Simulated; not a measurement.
# Ba2N (R-3m): lattice stability ahead of a resistivity run

The plan: relax Ba2N (R-3m), check its phonons, and, if the lattice is stable, compute its Eliashberg function and ρ(T).

Main program and level: unnamed code; DFT PBEsol, scalar-relativistic, plane waves, PAW; PAW set soft_1.

## Step 1: The starting structure

It takes space group R-3m (No. 166, trigonal). Conventional cell: a = 4.029 Å, b = 4.029 Å, c = 22.425 Å, α = 90.00°, β = 90.00°, γ = 120.00°. Nearest to Ba lie 3 N at 2.77 Å. N has 6 Ba at 2.77 Å nearest. Farther neighbours and most contacts between anions are not listed.

## Step 2: A first look on a coarse mesh

A single point on a coarse mesh shows the starting pressure, whether the crystal is a metal and what a step costs.

Input file input.yaml:

```yaml
crystal:
  lattice:
    - [2.0145, 1.1630721173, 7.475]
    - [-2.0145, 1.1630721173, 7.475]
    - [0.0, -2.3261442346, 7.475]
  atoms:
    - { symbol: Ba, position: [0.26647, 0.26647, 0.26647] }
    - { symbol: Ba, position: [0.73353, 0.73353, 0.73353] }
    - { symbol: "N", position: [0.0, 0.0, 0.0] }
kpoints:
  mp_grid: { grid: [6, 6, 6] }
hamiltonian:
  xc: pbesol
  pseudopotentials: { kind: paw, paw: { folder: soft_1 }, xc_functional: pbe }
scf:
  occupations: { method: gaussian, width: 0.1 }
output:
  forces: true
  stress: true
  eigenvalues: true
```

Started as:

```console
> dft run input.yaml --threads 4 --pin off --max-ram 12288MiB --backend cpu --events-out ev --progress --plain --runs-dir out
```

Numbers of over 12 decimals in the logs are rounded to 6 here.

The program printed:

```text
[the first part of the log is left out]
Entropy (-TS):   -0.008681 eV (-2.894 meV/atom)
Fermi energy:    7.666764 eV
--- Per-component energies (eV) ---
  E_band       = -114.081589
  E_kinetic    = 442.755479
  E_local      = -1244.800347  (includes V_loc(G=0)·N_el)
  E_nonlocal   = 225.104349
  E_hartree    = 448.884351
  E_xc         = -450.631087
  E_vxc        = -329.659221  (∫ρ·V_xc dr)
  E_paw        = -10343.159906  (= ΣΔE_a)
  E_vpaw       = -105.247589  (= ΣTr[D̂ρ^β])
  E_aug_tail   = 0.000764  (compensation charges beyond the density's cutoff)
  E_ewald      = -1184.036579
  E_core_change = 0.330974  (= ΣΔE_core)
  E_smearing   = -0.008681  (= −TS)
  E_closure    = -0.000000  (closes the sum)
  Σ components = -12105.560684   (vs F -12105.560684, Δ=0.00e0)
--- Forces (eV/Å), atoms counted from 1 ---
  atom   1  Ba     0.00000000     0.00000000     0.34029007
  atom   2  Ba     0.00000000    -0.00000000    -0.34029007
  atom   3  N     -0.00000000     0.00000000    -0.00000000
  max |Σ_I F_I| component: 1.67e-16 eV/Å
--- Stress (GPa, compression-positive) ---
       -1.883712      -0.000000      -0.000000
        0.000000      -1.883712       0.000000
       -0.000000      -0.000000      -1.398644
  P = ⅓ Tr σ = -1.7220 GPa (-17.220 kbar)
--- Band table (eV; the first three rows and the last of 32) ---
  k-point 0: bands = ["-20.4232", "-20.2638", "-6.8148", "-5.2119", "-5.2119", "-5.1400", "-5.0994", "-5.0994", "-3.3800", "4.9167", "5.7612", "5.7612", "6.1818", "9.3893", "9.6161", "10.1299", "10.1299"]
  k-point 1: bands = ["-20.3867", "-20.2465", "-6.7767", "-5.5560", "-5.3634", "-5.3060", "-5.1242", "-5.1217", "-3.2678", "5.2636", "5.5019", "5.8747", "6.9613", "8.8695", "9.6215", "9.9124", "10.4952"]
  k-point 2: bands = ["-20.3066", "-20.2172", "-6.8613", "-6.0102", "-5.5969", "-5.4632", "-5.1972", "-5.1862", "-3.2906", "5.3823", "6.0334", "6.0964", "7.5056", "8.2517", "9.4281", "10.0672", "10.5333"]
  k-point 31: bands = ["-20.4189", "-20.2684", "-6.7602", "-5.2540", "-5.2075", "-5.2075", "-5.1040", "-5.1040", "-3.3242", "4.8032", "5.7673", "5.7673", "7.0275", "8.0371", "9.8377", "10.2004", "10.2004"]
```

It took 1.8 s on 4 threads of Arm Neoverse V1, shared host; peak memory 0.39 GiB; 4.7 s of CPU time.

This run has no spin polarisation although its electron count is odd.

Numbers from this step:

* pressure: -1.722 GPa
* volume per atom: 35.03 Å³/atom
* metallic on mesh: yes
* gap on the k-mesh: 0 eV

The start is at -1.7 GPa on this mesh and has no gap.

## Step 3: Relaxation

The structure is brought to rest under this functional.

Changes to input.yaml since step 2:

```diff
@@ -10,3 +10,3 @@
 kpoints:
-  mp_grid: { grid: [6, 6, 6] }
+  mp_grid: { grid: [9, 9, 9] }
 hamiltonian:
@@ -20 +20,10 @@
   eigenvalues: true
+  write_density: true
+  write_potential: true
+  elf: true
+  volumetric_format: npy
+relax:
+  adjacent_minimum: "off"
+  f_tol: 0.005
+  max_steps: 80
+  cell: { stress_tol: 0.05 }
```

The program printed:

```text
basis.fft_grid_basis auto: the FFT boxes are laid along the combinations [[1, -1, 0], [0, 1, 0], [0, -1, 1]] of the cell's own vectors, 4.029, 7.829 and 4.029 Å long. The dense box has 27×54×27 points. Along the cell's own vectors, as sized, it would have 54×54×54, 4.00 times as many. Of the 12 symmetry operations that the crystal satisfies within crystal.symmetry.tolerance (time reversal apart; of a slab, those that [...]
[...]
Crystal: 3 atoms, lattice volume = 105.084 Å³
Basis set: ecut = 420 eV, 2047 PW (Γ), FFT grids on a1−a2, a2, −a2+a3, exchange–correlation on 54×108×54 points (8 copies of the dense FFT grid, shifted against one another)
Bands: 17, of which v1, the nominal top of the filled ones, is band 13 counted from 1 (12 counted from 0)
Symmetry: 12 space group operations
[...]
k-points: 85 of 729
[...]
SCF iter   1: F=—  HF=-12105.813316 eV  |F-HF|=—  |Δ(HF+E_count)|=         —  Δρ=3.63e-2  dr2=1.29e0  ethr=3.10e-3  ⟨swp⟩=6.5  Hψ=8285  notcnv=0
[...]
SCF iter   9: F=-12105.554239 eV  HF=-12105.554239 eV  |F-HF|=5.51e-9  |Δ(HF+E_count)|=   9.96e-8  Δρ=2.27e-6  dr2=1.84e-8  ethr=4.00e-10  ⟨swp⟩=10.3  Hψ=10640  notcnv=0
SCF 1 converged in 9 iterations: F = -12105.554239 eV  dr2 = 1.84e-8
[...]
relax step   1: F+E_penalty+E_count = -12105.55423913 eV  Δ(F+E_penalty+E_count) = +0.000e0 eV  max|allowed force component| = 3.649e-1 eV/Å  Δτ_max = 0.0000 Å  P = -1.841 GPa  Ω = 105.084 Å³  (9 SCF iters, dr2 threshold 1.00e-7 eV, accepted)
Crystal: 3 atoms, lattice volume = 100.466 Å³
Basis set: ecut = 420 eV, 1987 PW (Γ), FFT grids on a1−a2, a2, −a2+a3, exchange–correlation on 54×108×54 points (8 copies of the dense FFT grid, shifted against one another)
[...]
SCF iter   1: F=—  HF=-12105.614016 eV  |F-HF|=—  |Δ(HF+E_count)|=         —  Δρ=2.26e-2  dr2=1.65e0  ethr=3.10e-3  ⟨swp⟩=7.0  Hψ=8411  notcnv=0
[...]
SCF iter   8: F=-12105.322415 eV  HF=-12105.322415 eV  |F-HF|=1.68e-9  |Δ(HF+E_count)|=   6.02e-7  Δρ=7.11e-6  dr2=1.14e-7  ethr=1.20e-9  ⟨swp⟩=11.5  Hψ=11688  notcnv=0
SCF 2 converged in 8 iterations: F = -12105.322415 eV  dr2 = 1.14e-7
relax step   2: F+E_penalty+E_count = -12105.32241460 eV  Δ(F+E_penalty+E_count) = +2.318e-1 eV  max|allowed force component| = 1.544e0 eV/Å  Δτ_max = 0.1949 Å  P = +3.540 GPa  Ω = 100.466 Å³  energy of the carried Pulay correction = +2.267e-3 eV  (8 SCF iters, dr2 threshold 3.00e-7 eV, rejected (line search))
Crystal: 3 atoms, lattice volume = 100.856 Å³
SCF iter   1: F=—  HF=-12105.839645 eV  |F-HF|=—  |Δ(HF+E_count)|=         —  Δρ=2.39e-2  dr2=1.71e0  ethr=3.10e-3  ⟨swp⟩=6.8  Hψ=8016  notcnv=0
[...]
SCF iter  11: F=-12105.595541 eV  HF=-12105.595541 eV  |F-HF|=3.64e-12  |Δ(HF+E_count)|=  1.06e-10  Δρ=1.15e-7  dr2=2.29e-11  ethr=1.00e-12  ⟨swp⟩=7.3  Hψ=8187  notcnv=0
SCF 3 converged in 11 iterations: F = -12105.595541 eV  dr2 = 2.29e-11
relax step   3: F+E_penalty+E_count = -12105.59554052 eV  Δ(F+E_penalty+E_count) = -4.130e-2 eV  max|allowed force component| = 3.370e-2 eV/Å  Δτ_max = 0.0174 Å  P = -0.324 GPa  Ω = 100.856 Å³  energy of the carried Pulay correction = +2.071e-3 eV  (11 SCF iters, accepted)
[...]
relax step   4: F+E_penalty+E_count = -12105.59923913 eV  Δ(F+E_penalty+E_count) = -3.699e-3 eV  max|allowed force component| = 1.361e-3 eV/Å  Δτ_max = 0.0040 Å  P = +0.056 GPa  Ω = 99.834 Å³  energy of the carried Pulay correction = +2.585e-3 eV  (6 SCF iters, dr2 threshold 3.00e-7 eV, accepted)
[...]
relax step   5: F+E_penalty+E_count = -12105.59915784 eV  Δ(F+E_penalty+E_count) = +8.129e-5 eV  max|allowed force component| = 2.407e-3 eV/Å  Δτ_max = 0.0038 Å  P = +0.001 GPa  Ω = 100.192 Å³  energy of the carried Pulay correction = +2.405e-3 eV  (6 SCF iters, dr2 threshold 2.88e-8 eV, accepted)
[...]
SCF iter   1: F=—  HF=-12105.597242 eV  |F-HF|=—  |Δ(HF+E_count)|=         —  Δρ=8.82e-5  dr2=1.25e-6  ethr=2.78e-6  ⟨swp⟩=2.3  Hψ=11418  notcnv=0
eigensolver tolerance schedule: the retry pair's looser diagonalisation over-reported the residual by 553.59 of it (diagonalisation noise at 0.99 of the residual, at the tolerance the schedule requests for it); recorded, not acted on — ethr = c·dr2/N_el stays at c = 1.0e-1
[...]
SCF iter   2: F=—  HF=-12105.597246 eV  |F-HF|=—  |Δ(HF+E_count)|=   4.54e-6  Δρ=4.66e-5  dr2=5.08e-7  ethr=5.01e-9  ⟨swp⟩=2.1  Hψ=2372  notcnv=0
[...]
SCF iter   6: F=-12105.597247 eV  HF=-12105.597247 eV  |F-HF|=3.64e-12  |Δ(HF+E_count)|=  2.18e-11  Δρ=1.17e-7  dr2=1.77e-11  ethr=1.00e-12  ⟨swp⟩=6.1  Hψ=6523  notcnv=0
SCF 6 converged in 6 iterations: F = -12105.597247 eV  dr2 = 1.77e-11
relax step   6: F+E_penalty+E_count = -12105.59724718 eV  Δ(F+E_penalty+E_count) = +1.911e-3 eV  max|allowed force component| = 2.138e-3 eV/Å  Δτ_max = 0.0000 Å  P = -0.025 GPa  Ω = 100.192 Å³  stress off target by 3.30e-2 GPa  SCF on the basis re-selected at this cell (its energy is not comparable with the rows above)  (6 SCF iters)
basis re-selected at this cell: Δ(F+E_penalty+E_count) = +1.911e-3 eV, ΔP = -0.026 GPa vs the last step (what re-selecting the basis moved, of the pressure what is left beyond the Pulay correction that the steps carried, after the strain that the cell walked since its last selection, with what the two solves' SCF thresholds leave and, on support functions, any second-order correction that the steps lacked; it is no m [...]
SCF converged after 6 iterations
Free energy (F): -12105.597247 eV
[...]
Internal energy: -12105.587563 eV  (E = F + TS)
E sigma→0 (E₀):  -12105.592405 eV
Entropy (-TS):   -0.009684 eV (-3.228 meV/atom)
Fermi energy:    8.174143 eV
[...]
--- Forces (eV/Å), atoms counted from 1 ---
  atom   1  Ba    -0.00000000    -0.00000000    -0.00213826
  atom   2  Ba    -0.00000000     0.00000000     0.00213826
  atom   3  N      0.00000000     0.00000000     0.00000000
  max |Σ_I F_I| component: 1.30e-18 eV/Å
--- Stress (GPa, compression-positive) ---
       -0.032955       0.000000      -0.000000
        0.000000      -0.032955      -0.000000
       -0.000000      -0.000000      -0.008648
  P = ⅓ Tr σ = -0.0249 GPa (-0.249 kbar)
--- Band table (eV; the first three rows and the last of 85) ---
  k-point 0: bands = [... 9 lower, 5.2267, 6.0652, 6.0652, 6.6933, 9.7596, 10.1164, 10.6714, 10.6714]
  k-point 1: bands = [... 9 lower, 5.4480, 5.8455, 6.1302, 7.1594, 9.6224, 9.9659, 10.4780, 10.8647]
  k-point 2: bands = [... 9 lower, 5.6376, 6.1066, 6.2683, 7.6738, 9.0325, 10.0139, 10.5449, 10.9607]
  k-point 84: bands = [... 9 lower, 5.3730, 6.0212, 6.1322, 7.4411, 8.9608, 9.6178, 10.9472, 10.9701]
--- Relaxed structure (5 steps of the walk, 4 accepted, 1 SCFs on fresh bases) ---
  F+E_penalty+E_count = -12105.59724718 eV   max|allowed force component| = 2.138e-3 eV/Å   (the final SCF, on the basis selected at the relaxed cell)
  cell:  # Å, volume = 100.1919 Å³
    - [1.964398, 1.134146, 7.495202]
    - [-1.964398, 1.134146, 7.495202]
    - [0, -2.268291, 7.495202]
  atoms:
    - { symbol: Ba, position: [0.267592, 0.267592, 0.267592] }
    - { symbol: Ba, position: [0.732408, 0.732408, 0.732408] }
    - { symbol: N, position: [0, 0, 0] }
```

Elapsed: 18 s, on 4 threads; peak memory 0.49 GiB.

Relaxation path:

```tsv
step	energy less that of the first step (eV)	largest force component (eV/Å)	pressure (GPa)	volume (Å³)
1	0.0000	0.3649	-1.84	105.08
2	0.2318	1.5444	3.54	100.47
3	-0.0413	0.0337	-0.32	100.86
4	-0.0450	0.0014	0.06	99.83
5	-0.0449	0.0024	0.00	100.19
6*	-0.0430	0.0021	-0.02	100.19
```

Relaxation steps marked * repeat the geometry before them on a plane-wave basis chosen anew for their cell, so energy and pressure can jump there. Relaxation step 2 was tried and not accepted.

Forces are held to the 12 operations that the run works with; a distortion that breaks them can't arise in this run.

```tsv
conventional cell, symmetrised	before	after	change
a (Å)	4.029	3.929	-2.5 %
b (Å)	4.029	3.929	-2.5 %
c (Å)	22.425	22.486	+0.3 %
volume (Å³/atom)	35.03	33.40	-4.7 %
```

The atoms that moved most (Å, as changes of fractional coordinates times the final cell):

```tsv
atom	dx	dy	dz	length
Ba2	0.000	0.000	-0.025	0.025
Ba1	0.000	0.000	0.025	0.025
```

Final coordinates:

```
Ba N
1.0
     1.96440    1.13415    7.49520
    -1.96440    1.13415    7.49520
     0.00000   -2.26829    7.49520
Ba N
2 1
Direct
  0.26759 0.26759 0.26759
  0.73241 0.73241 0.73241
  0.00000 0.00000 0.00000
```

Numbers from this step:

```
pressure        : -0.02485 GPa
volume per atom : 33.40 Å³/atom
```

Electrostatic potential energy in the ac plane of the conventional cell at fractional y = 0.000, with atoms of Ba and N within 0.2 Å of it. With pseudopotentials it is smooth inside the atoms' cores, unlike the true potential.

Ten even steps from '_' (-43 eV) to '@' (11 eV), each cell a mean:
```
==**%%@@@@@@@@%%@@@@@@@@##++
@@@@@@@@%%%%######%%@@@@@@@@
@@@@@@@@@@@@%%%%@@@@@@@@@@@@
@@@@@@@@@@@@@@@@@@@@@@@@@@@@
@@@@@@@@@@@@@@@@@@@@@@@@@@@@
----++##%%@@@@@@@@@@%%**==--
____..++##@@@@@@@@%%**--____
****##%%@@@@@@@@@@@@@@%%##**
@@@@@@@@@@@@@@@@@@@@@@@@@@@@
@@@@@@@@%%%%######%%%%@@@@@@
@@@@@@@@@@@@%%%%@@@@@@@@@@@@
@@@@@@@@@@@@@@@@@@@@@@@@@@@@
@@@@@@@@@@@@@@@@@@@@@@@@@@@@
@@@@@@@@@@%%%%%%%%%%@@@@@@@@
@@@@@@@@%%%%####%%%%%%@@@@@@
@@@@@@@@@@@@@@@@@@@@@@@@@@@@
==++**%%@@@@@@@@@@@@%%##++==
____..==##%%@@@@@@%%**--____
==++**%%%%@@@@@@@@@@%%##**==
@@@@@@@@@@@@@@@@@@@@@@@@@@@@
@@@@@@@@@@@@@@@@@@@@@@@@@@@@
@@@@@@@@@@%%%%%%%%%%@@@@@@@@
@@@@@@@@%%%%######%%@@@@@@@@
--==##@@@@@@@@@@@@@@@@@@**--
```
Columns run along a (3.9 Å; values clipped at the 3rd and 97th percentile), rows up along c (22.5 Å), edges of the conventional cell, whose origin can differ from the input's. Atoms in or near the plane, at fractional coordinates: Ba at (0.00, 0.27), Ba at (0.00, 0.73), N at (0.00, 0.00).

ELF in the ac plane of the conventional cell at fractional y = 0.000, with atoms of Ba and N within 0.2 Å of it. It is the smooth field of the valence electrons, not physical close to the nuclei.

Ten even steps from '_' (0.03) to '@' (0.82), each cell a mean:
```
##%%%%**--::::::::::==##%%%%
==--::..--**%%%%##++::..::--
..______..--====--::..____..
==------::::::::::::--------
::::......::------::....::::
##%%@@##==..______::**%%%%##
::==%%@@**::......--##@@##--
##**++--::--++++==::::--++**
______....::----::::..______
______..--++******==::..____
________..::------::..______
**++++==--::::::::::--==++**
++====--::::......::::--==++
______..::--======--..______
______..--==++++++==::______
______..::--------::..______
%%##**==::--==++==::--++##%%
..--%%@@**::____..==%%@@##::
##%%##**--..______::==##%%%%
......::::--====----::......
==----::::::::::::::::::----
..______::==++**++--..______
++==::..::++##%%**==::::--++
**%%@@##--........::++%%@@##
```
Columns run along a (3.9 Å), rows up along c (22.5 Å), edges of the conventional cell, whose origin can differ from the input's. Atoms in or near the plane, at fractional coordinates: Ba at (0.00, 0.27), Ba at (0.00, 0.73), N at (0.00, 0.00).

Valence density in the ac plane of the conventional cell at fractional y = 0.000, with atoms of Ba and N within 0.2 Å of it. It is the smooth field of the valence electrons, not physical close to the nuclei.

Ten steps, logarithmic in the rise over the least value, from '_' (0.0 e/Å³) to '@' (2.4 e/Å³), each cell a mean:
```
@@%%##++==============**%%@@
--------==++****++++--------
______..::----==--::....____
____________________________
::::::..______________..::::
######**==::..__..--++####%%
##%%%%##++--::::--==**%%%%##
##****================++**##
....::::--==++++====--::....
____..::==++****++==--::..__
______..::--------::::..____
____________________________
____________________________
______..::--======--::..____
____..::==++****++==--::..__
::::::::--==++++====--::::::
####**++==============**####
##%%%%##++--::::::==**%%%%##
####**++--::____..::==**####
......__________________....
____________________________
____....::--======--::..____
====----==++****++====--====
@@@@%%**==--------==++**%%@@
```
Columns run along a (3.9 Å), rows up along c (22.5 Å), edges of the conventional cell, whose origin can differ from the input's. Atoms in or near the plane, at fractional coordinates: Ba at (0.00, 0.27), Ba at (0.00, 0.73), N at (0.00, 0.00).

The largest force is now 0.0021 eV/Å and the largest stress component 0.033 GPa.

## Step 4: Tight relaxation

Residual forces and stress shift phonon frequencies, so the cell is relaxed again, with tight thresholds and the mesh and smearing of this input.

Input file input.yaml:

```yaml
crystal:
  lattice:
    - [1.9643976694, 1.1341455232, 7.4952018572]
    - [-1.9643976694, 1.1341455232, 7.4952018572]
    - [0.0, -2.2682910465, 7.4952018572]
  atoms:
    - { symbol: Ba, position: [0.2675922019, 0.2675922019, 0.2675922019] }
    - { symbol: Ba, position: [0.7324077981, 0.7324077981, 0.7324077981] }
    - { symbol: "N", position: [0.0, 0.0, 0.0] }
kpoints:
  mp_grid: { grid: [9, 9, 9] }
hamiltonian:
  xc: pbesol
  pseudopotentials: { kind: paw, paw: { folder: soft_1 }, xc_functional: pbe }
scf:
  occupations: { method: methfessel_paxton, width: 0.2 }
output:
  forces: true
  stress: true
  eigenvalues: true
relax:
  adjacent_minimum: "off"
  f_tol: 0.001
  max_steps: 60
  cell: { stress_tol: 0.01 }
```

The program printed:

```text
[the first part of the log is left out]
  E_paw        = -10343.524849  (= ΣΔE_a)
  E_vpaw       = -105.645065  (= ΣTr[D̂ρ^β])
  E_aug_tail   = 0.000791  (compensation charges beyond the density's cutoff)
  E_ewald      = -1179.515362
  E_core_change = 0.330974  (= ΣΔE_core)
  E_smearing   = -0.002196  (= −TS)
  E_closure    = 0.000000  (closes the sum)
  Σ components = -12105.592795   (vs F -12105.592795, Δ=0.00e0)
--- Forces (eV/Å), atoms counted from 1 ---
  atom   1  Ba    -0.00000000    -0.00000000     0.00009543
[...]
0.000000      -0.000353      -0.000000
       -0.000000      -0.000000      -0.000097
  P = ⅓ Tr σ = -0.0003 GPa (-0.003 kbar)
--- Band table (eV; the first three rows and the last of 85) ---
[...]
--- Relaxed structure (4 steps of the walk, 3 accepted, 1 SCFs on fresh bases) ---
[...]
cell:  # Å, volume = 99.9912 Å³
    - [1.963018, 1.133349, 7.490706]
    - [-1.963018, 1.133349, 7.490706]
    - [0, -2.266698, 7.490706]
  atoms:
    - { symbol: Ba, position: [0.267539, 0.267539, 0.267539] }
    - { symbol: Ba, position: [0.732461, 0.732461, 0.732461] }
    - { symbol: N, position: [0, 0, 0] }
```

The job ended after 13 s (4 threads; peak memory 0.48 GiB).

Little changed from the start: no atom moved by 0.005 Å and no cell edge by 0.1 %.

Numbers from this step:

| Property | Result |
| --- | --- |
| pressure | -2.68e-4 GPa |
| volume per atom | 33.33 Å³/atom |

The largest force is now 9.5e-5 eV/Å and the largest stress component 3.5e-4 GPa, small enough for phonons.

[end of part 1 of 4]

[Logs are printed without paths, hosts, clocks, repeated set-up lines and the standing remarks that a program may print on its own settings, such as how far it seeks lower states.]

[Hosts, paths, dates, database ids (printed as entryN), source tags and the programs' standing remarks are cut or masked in the printed files.]
